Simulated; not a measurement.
# 1/2<111> screw dislocation dipole in Li (150 atoms): cheaper and dearer calculations compared

Aim: see how far forces, energy and pressure of 1/2<111> screw dislocation dipole in Li (150 atoms) move when the settings change, and what each change costs.

Calculated with an electronic-structure code; Kohn-Sham DFT, PBE, PAW (set soft_2), plane waves.

Most raw output is cut from this account.

In doubt: too few empty bands were carried (steps 3, 7), so the values of those runs are not to be relied on.

## (1) Starting point

The cell holds 150 atoms: 150 Li. Cell: a = 42.989 Å, b = 24.866 Å, c = 3.040 Å, α = 93.5°, β = 90.0°, γ = 90.0°. It derives from Li (bcc). Bcc Li (a = 3.51 Å), x, y, z along [11-2], [-110], [111], 5 x 5 x 1 period; two opposite 1/2<111> screw dislocations along z, half a cell apart on one glide plane, laid by the isotropic elastic field summed over images, cell tilted by half the Burgers vector; not relaxed, displaced by a Gaussian of 0.02 Å.

Before any run, some limits are plain. The cell is under 6 Å thick along one periodic direction, so every atom has periodic images of itself close by, which move with it. The host structure and its lattice constant were typed by rule, without a check against the phase diagram.

## (2) Plane-wave single point

The first run fixes the reference, at a cutoff of 420 eV.

The input, input.yaml:

```yaml
crystal:
  lattice:
    - [42.98854, 0.0, 0.0]
    - [0.0, 24.81945, -1.51985]
    - [0.0, 0.0, 3.03975]
  atoms:
    - { symbol: Li, position: [0.90076, 0.09951, 0.19612] }
    - { symbol: Li, position: [0.96617, 0.1007, 0.51833] }
    - { symbol: Li, position: [0.80081, 0.99939, 0.1735] }
    - { symbol: Li, position: [0.86655, 0.00118, 0.50301] }
    - { symbol: Li, position: [0.93318, 0.99969, 0.86164] }
    - { symbol: Li, position: [0.89949, 0.29986, 0.21776] }
    - { symbol: Li, position: [0.96669, 0.30047, 0.54556] }
    - { symbol: Li, position: [0.80053, 0.20073, 0.23179] }
    - { symbol: Li, position: [0.86709, 0.19945, 0.54934] }
    - { symbol: Li, position: [0.9329, 0.19978, 0.88202] }
    - { symbol: Li, position: [0.69968, 0.09968, 0.19529] }
    - { symbol: Li, position: [0.76627, 0.09946, 0.53291] }
    - { symbol: Li, position: [0.83281, 0.10019, 0.87757] }
    - { symbol: Li, position: [0.60035, 0.99985, 0.11736] }
    - { symbol: Li, position: [0.66632, 0.00136, 0.47205] }
    - { symbol: Li, position: [0.73304, 0.00015, 0.83606] }
    - { symbol: Li, position: [0.90006, 0.5005, 0.2188] }
    - { symbol: Li, position: [0.9665, 0.49908, 0.54334] }
    - { symbol: Li, position: [0.7999, 0.40047, 0.27023] }
    - { symbol: Li, position: [0.8671, 0.40023, 0.57231] }
    - { symbol: Li, position: [0.93298, 0.40101, 0.89171] }
    - { symbol: Li, position: [0.69986, 0.30039, 0.3076] }
    - { symbol: Li, position: [0.76719, 0.30122, 0.61664] }
    - { symbol: Li, position: [0.83268, 0.29884, 0.90189] }
    - { symbol: Li, position: [0.60007, 0.20071, 0.27919] }
    - { symbol: Li, position: [0.66573, 0.19975, 0.60094] }
    - { symbol: Li, position: [0.73344, 0.20061, 0.90992] }
    - { symbol: Li, position: [0.49991, 0.10015, 0.20281] }
    - { symbol: Li, position: [0.56676, 0.1001, 0.529] }
    - { symbol: Li, position: [0.63351, 0.1001, 0.87415] }
    - { symbol: Li, position: [0.40056, 0.00015, 0.11168] }
    - { symbol: Li, position: [0.46637, 0.00034, 0.44574] }
    [... 112 atom lines left out ...]
    - { symbol: Li, position: [0.23372, 0.89992, 0.76159] }
    - { symbol: Li, position: [0.99998, 0.80038, 0.18488] }
    - { symbol: Li, position: [0.06704, 0.80144, 0.50138] }
    - { symbol: Li, position: [0.13255, 0.79907, 0.80512] }
    - { symbol: Li, position: [0.03318, 0.70031, 0.8433] }
    - { symbol: Li, position: [0.0338, 0.89969, 0.85108] }
kpoints:
  mp_grid: { grid: [1, 1, 7] }
hamiltonian:
  xc: pbe
scf:
  occupations: { method: methfessel_paxton, width: 0.15 }
output:
  forces: true
  stress: true
  populations: true
  dos:
    method: { smearing: { sigma: 0.15 } }
    de: 0.1
    projected: { site_lists: { Li: [Li] } }
  eigenvalues: true
  write_density: true
  write_potential: true
  volumetric_format: npy
  elf: true
```

On the command line:

```bash
> dft run input.yaml --threads 4 --pin off --max-ram 8192MiB --backend cpu --events-out ev --progress --plain --runs-dir out
```

The job ended after 8.4 min (4 threads of Arm Neoverse V1, shared host; peak memory 7 GiB).

The program notes that it cut back its work space to fit the memory limit.

The run gave:

```yaml
free_energy: -30702.5115 eV
free_energy_per_atom: -204.6834 eV/atom
scf_cycles: 7
pressure: -0.8148 GPa
r_m_s_force_component: 0.02613 eV/Å
longest_force: 0.1234 eV/Å
fermi_energy: 0.7901 eV
levels_partly_filled_by_over_2_per_cent: 33
spilling_of_the_projection: 0.02827
```

The r.m.s. force component of 0.026 eV/Å and the pressure of -0.81 GPa set the scale for the differences below.

## (3) Support functions high

The cell is solved in localised support functions. The level high gives here a grid of 216×120×18 points and a radius of 4.98 Å.

This step: Kohn-Sham DFT, PBE, PAW (set soft_2), localised support functions (high).

input.yaml, the sections that differ from step 2:

```yaml
scf:
  occupations: { method: methfessel_paxton, width: 0.15 }
  eigensolver: { kind: { support_functions: { accuracy: high } } }
  max_iter: 150
output:
  forces: true
  stress: true
# crystal, kpoints, hamiltonian: as in step 2
```

It took 8.2 min on 4 threads; peak memory 7 GiB.

The program notes that the band table was not solved further than the SCF left it, too few empty bands were carried and it switched symmetry off.

Keys that differ from the reference: support_functions.accuracy = "high" and scf.max_iter = 150.

Forces differ from the reference by 0.068 meV/Å r.m.s.; the energy by -0.34 meV/atom.

## (4) Functional LDA

LDA has no gradient correction and tends to overbind.

This step: Kohn-Sham DFT, LDA, PAW (set soft_2), plane waves.

input.yaml, the sections that differ from step 3:

```yaml
hamiltonian:
  xc: lda
scf:
  occupations: { method: methfessel_paxton, width: 0.15 }
output:
  forces: true
  stress: true
  populations: intrinsic
  dos:
    method: { smearing: { sigma: 0.15 } }
    de: 0.1
    projected: { site_lists: { Li: [Li] } }
  eigenvalues: true
# crystal, kpoints: as in step 3
```

Run time: 8.6 min. Hardware: 4 threads; peak memory 7 GiB; 34 min of CPU time.

Forces differ from the reference by 1.7 meV/Å r.m.s.; the pressure by -0.75 GPa.

## (5) Dispersion D3(BJ)

Semilocal functionals miss long-range dispersion, so a term for it is added. Such a term doesn't depend on the density, so the levels stay.

This step: Kohn-Sham DFT, PBE+D3(BJ), PAW (set soft_2), plane waves.

input.yaml, as its differences from that of step 4:

```diff
@@ -10,3 +10,4 @@
 hamiltonian:
-  xc: lda
+  xc: pbe
+  dispersion: d3bj
 scf:
@@ -16,3 +17,3 @@
   stress: true
-  populations: intrinsic
+  populations: true
   dos:
```

Wall time 7.9 min (4 threads); peak memory 7 GiB.

Forces differ from the reference by 0.37 meV/Å r.m.s.; the pressure by -1.2 GPa.

## (6) Γ point alone

Dropping to Γ tests how far the cell itself samples the zone.

This step: Kohn-Sham DFT, PBE, PAW (set soft_2), plane waves.

input.yaml, as its differences from that of step 5:

```diff
@@ -8,6 +8,5 @@
 kpoints:
-  mp_grid: { grid: [1, 1, 7] }
+  mp_grid: { grid: [1, 1, 1] }
 hamiltonian:
   xc: pbe
-  dispersion: d3bj
 scf:
```

The job ended after 67 s (4 threads; peak memory 3.4 GiB).

Forces differ from the reference by 6.3 meV/Å r.m.s.; the energy by -865 meV/atom and the pressure by -2.8 GPa. The setting is coarser than the default on purpose.

## (7) Support functions low

With localised support functions most steps grow linearly with size, though the diagonalisation grows faster unless the density matrix is cut; this run measures error and cost at this size. The level low gives here a grid of 180×108×12 points and a radius of 4.17 Å.

This step: Kohn-Sham DFT, PBE, PAW (set soft_2), localised support functions (low).

input.yaml, the sections that differ from step 6:

```yaml
kpoints:
  mp_grid: { grid: [1, 1, 7] }
scf:
  occupations: { method: methfessel_paxton, width: 0.15 }
  eigensolver: { kind: { support_functions: { accuracy: low } } }
  max_iter: 150
output:
  forces: true
  stress: true
# crystal, hamiltonian: as in step 6
```

It took 2.6 min on 4 threads; peak memory 3.4 GiB; 10 min of CPU time.

Keys that differ from the reference: support_functions.accuracy = "low" and scf.max_iter = 150.

Forces differ from the reference by 1.4 meV/Å r.m.s.; the energy by -0.097 meV/atom.

## (8) Cutoff 200 eV

A lower cutoff means fewer plane waves; the question is what that does to the forces. It goes from 420 to 200 eV.

This step: Kohn-Sham DFT, PBE, PAW (set soft_2), plane waves.

input.yaml, the sections that differ from step 7:

```yaml
scf:
  occupations: { method: methfessel_paxton, width: 0.15 }
output:
  forces: true
  stress: true
  populations: true
  dos:
    method: { smearing: { sigma: 0.1 } }
    de: 0.1
    projected: { site_lists: { Li: [Li] } }
  eigenvalues: true
basis:
  ecutwfc: "200 eV"
# crystal, kpoints, hamiltonian: as in step 7
```

The job ended after 3.2 min (4 threads; peak memory 5.6 GiB; 13 min of CPU time).

The program notes that the cutoff lies under the one recommended for these potentials.

Forces differ from the reference by 1.8 meV/Å r.m.s.; the energy by +264 meV/atom and the pressure by +0.051 GPa. The setting is coarser than the default on purpose.

## (9) All settings compared

Differences are against the plane-wave reference (Kohn-Sham DFT, PBE, PAW (set soft_2), plane waves), whose r.m.s. force component is 0.0261 eV/Å. Energies are set beside the reference only for runs with its functional, potentials and electron count. The program adds a Pulay correction for the finite basis to its stress, so pressure follows the cutoff otherwise than in a code without one. Times are for 4 threads of Arm Neoverse V1, shared host. The reference's time includes the DOS, ELF and grids, which some other runs skip.

| run | Δ force, r.m.s. (meV/Å) | Δ energy (meV/atom) | Δ pressure (GPa) | cycles | time | host memory (GiB) |
| --- | --- | --- | --- | --- | --- | --- |
| reference | - | - | - | 7 | 8.4 min | 7.0 |
| support functions high | 0.068 | -0.339 | -0.0034 | 15 | 8.2 min | 7.0 |
| functional LDA | 1.68 | - | -0.750 | 7 | 8.6 min | 7.0 |
| dispersion D3(BJ) | 0.37 | - | -1.15 | 7 | 7.9 min | 7.0 |
| Γ point alone | 6.29 | -865 | -2.80 | 17 | 67 s | 3.4 |
| support functions low | 1.42 | -0.0969 | -0.0015 | 9 | 2.6 min | 3.4 |
| cutoff 200 eV | 1.78 | 264 | 0.0505 | 7 | 3.2 min | 5.6 |

## (10) What the reference run shows

The comparisons rest on this run, so its electronic structure is set out here.

Length of the force by element:

```csv
element,coordination,atoms,mean length of the force (eV/Å),spread,least,most
Li,all,150,0.0394,0.0224,0.0024,0.123
```

The mean of these charges, 0.085 e, is only the charge that the projection spills.

Löwdin charges by element (they lack the spilled electrons, 0.085 e an atom on average):

```
element  coordination  atoms  mean charge (e)  spread   least    most
     Li           all    150           0.0848  0.0038  0.0773  0.0998
```

Density of states as counts of states in windows of 0.5 eV (from the Fermi level), total and the larger projections:

| from (eV) | to (eV) | total | Li s |
| --- | --- | --- | --- |
| -10 | -4 | 0.0 | 0.0 |
| -4 | -3.5 | 0.4 | 0.4 |
| -3.5 | -3 | 8.1 | 8.1 |
| -3 | -2.5 | 13.0 | 13.0 |
| -2.5 | -2 | 19.9 | 19.6 |
| -2 | -1.5 | 22.1 | 21.4 |
| -1.5 | -1 | 24.0 | 22.6 |
| -1 | -0.5 | 30.1 | 26.6 |
| -0.5 | 0 | 35.3 | 27.4 |
| 0 | 0.5 | 35.0 | 18.2 |
| 0.5 | 1 | 42.5 | 16.7 |
| 1 | 1.5 | 27.1 | 7.2 |
| 1.5 | 2 | 18.7 | 3.7 |
| 2 | 2.5 | 12.2 | 1.5 |
| 2.5 | 3 | 19.7 | 6.3 |

The stored curve holds about 153 of the 450 electrons; the rest, give or take the few that broadening carries across the Fermi level, lie in deeper levels below its range.

The levels nearest the highest filled one (over half full), pooled over k-points and spins:

| level less the highest filled one (eV) | occupation |
| --- | --- |
| -0.0291 | 1.34 |
| -0.0202 | 1.25 |
| -0.0114 | 1.15 |
| -0.0084 | 1.12 |
| -0.0011 | 1.03 |
| 0 | 1.02 |
| 0.0106 | 0.904 |
| 0.0139 | 0.867 |
| 0.0147 | 0.858 |
| 0.0158 | 0.846 |
| 0.0177 | 0.824 |
| 0.0205 | 0.794 |

Electrostatic potential energy in the ab plane at fractional z = 0.191, with atoms of Li within 0.2 Å of it. With pseudopotentials it is smooth inside the atoms' cores, unlike the true potential.

Ten even steps from '0' (-19 eV) to '9' (3 eV), each cell a mean:
```
99999999854478999888899999999999744589999888
89999877899999999999877789998878899999999999
68998524799999999999852479997424899999999998
99999999999999999988999999999999999999999999
99999999877789986101589999999999876789986214
99999999988999998656899999999999988999998767
99998534689999889999999999997434799999999999
99997312589998889999999999986223799998889999
99889999999999999888999998889999999999999888
86237899999999997413789874248999999999986214
99889999999999999888999998889999999999998888
99999888899974226899999999999888999852237999
99999888999985347999999999999888999863358999
87567999999999999999999986568999999999999999
72014899987889999989999861016899877789999999
98899999999999999999999998899999999999999999
68999999999984126899853589999999999974258998
89999999999988778999987899999999999988789999
98888999854479999999999988788999744589999999
98778999742368999999999987778998632379999999
89999999999999999999987789999999999999999999
38999988999998889998600058999888999998889998
89999999999999999999877789999999999999999999
99999999742258999878899999999998622379998888
```
Columns run along a (16.0 Å, from fractional 0.31 to 0.69 of the cell; values clipped at the 3rd and 97th percentile), rows up along b (24.9 Å). Atoms in or near the plane, at fractional coordinates: Li at (0.50, 0.10), Li at (0.63, 0.50), Li at (0.53, 0.40), Li at (0.57, 0.70), Li at (0.43, 0.50), Li at (0.47, 0.80), Li at (0.37, 0.70).

ELF in the ab plane at fractional z = 0.191, with atoms of Li within 0.2 Å of it. It is the smooth field of the valence electrons, not physical close to the nuclei.

Ten even steps from '0' (0.17 × 1e-1) to '9' (8.96 × 1e-1), each cell a mean:
```
66556665213313664111356766666664124214653212
24664211246666667765311235653212356666666664
02541021036766666764102003530120046766666651
56666544555567765433444566665444555567765444
65556675200015630585026665456664100025620351
76666666533346652222246766666665432356642111
46652243136653224666654567631342146654345665
46641265125641113566654466621463046642125665
54333445667776664323466653334455667777653223
10110267665667640131025300200466665677620230
53333566677665544323466643234566666665543323
56764101256412540266655567763111465215631464
56665322356412431367655567764223566313421465
32222466644456666555676522322466543455666666
03771156310025665433566205860255200025776656
33334677665554445666654443345677655554456676
02566666676410430254101014676666676300101452
24666666666532122566321235667666666532224664
42113565213213666666676531113564123114676656
31002564125302666655666520002563045214676545
34666666655555556776422235666656555555556765
11465311367642013662069602664212466531014651
34676655555555566665322235676555555555566665
65445664125412553101256665556663046303653111
```
Columns run along a (16.0 Å, from fractional 0.31 to 0.69 of the cell), rows up along b (24.9 Å). Atoms in or near the plane, at fractional coordinates: Li at (0.50, 0.10), Li at (0.63, 0.50), Li at (0.53, 0.40), Li at (0.57, 0.70), Li at (0.43, 0.50), Li at (0.47, 0.80), Li at (0.37, 0.70).

Löwdin charges run from +0.08 to +0.10 e, about a mean that is the spilled charge alone. Among metals such projection charges depend strongly on the orbitals used and are no measure of ionicity.

## (11) Local order

These statistics describe the geometry on which the runs were made.

Density 0.533 g/cm³, 21.62 Å³ an atom.

Pair distribution function in bins of 0.2 Å:

```csv
r (Å),total
2.80,0.07
3.00,6.54
3.20,0.93
3.40,1.90
3.60,2.03
3.80,0.15
4.00,0.01
4.20,0.02
4.40,0.01
4.60,0.07
4.80,0.62
5.00,3.17
5.20,0.30
5.40,0.11
5.60,0.86
5.80,3.70
6.00,2.51
6.20,0.67
6.40,0.08
6.60,0.07
6.80,0.27
7.00,0.45
7.20,0.33
7.40,0.42
7.60,2.55
7.80,2.46
```

Local excerpt of 11 atoms (numbers count through the whole input) about Li62, which bears the longest force; x, y, z are measured from there.

```csv
atom,x,y,z,distance (Å),Löwdin charge (e),Fx,Fy,Fz (eV/Å)
Li62,0.00,0.00,0.00,0.00,0.10,-0.026,0.120,-0.003
Li67,1.42,-2.46,-0.15,2.84,0.10,0.040,-0.035,-0.011
Li66,-1.49,-2.47,0.38,2.91,0.09,0.001,-0.062,0.045
Li91,1.42,2.51,-0.81,3.00,0.09,-0.028,0.014,-0.005
Li90,-1.45,2.49,0.96,3.04,0.09,0.024,0.012,0.008
Li62,0.00,0.00,-3.04,3.04,0.10,-0.026,0.120,-0.003
Li62,0.00,0.00,3.04,3.04,0.10,-0.026,0.120,-0.003
Li94,-2.86,-0.01,-1.34,3.16,0.08,-0.002,0.042,0.002
Li63,2.85,0.01,1.48,3.21,0.08,-0.037,0.011,0.001
Li63,2.85,0.01,-1.56,3.25,0.08,-0.037,0.011,0.001
Li94,-2.86,-0.01,1.70,3.33,0.08,-0.002,0.042,0.002
```

## (12) Results

| Property | Result |
| --- | --- |
| free energy per atom | -204.6834 eV/atom |
| density | 0.533 g/cm³ |
| pressure | -0.8148 GPa |
| r.m.s. force component | 0.02613 eV/Å |
| wall time of the 7 DFT runs | 40 min |

**Reading.** Among the changes of functional, dispersion, potentials or spin set against this reference, functional LDA moves the forces most, by 1.7 meV/Å r.m.s. Among numerical settings the shift of the forces runs from 0.068 meV/Å (support functions high) to 6.3 meV/Å (Γ point alone). Differences between support functions and plane waves include what basis error the plane-wave run still has.

33 levels are partly filled, by over 2 % (on the run's k-points), as in a metal.

[Logs are printed without paths, hosts, clocks, repeated set-up lines and the standing remarks that a program may print on its own settings, such as how far it seeks lower states.]

[Hosts, paths, dates, database ids (printed as entryN), source tags and the programs' standing remarks are cut or masked in the printed files.]
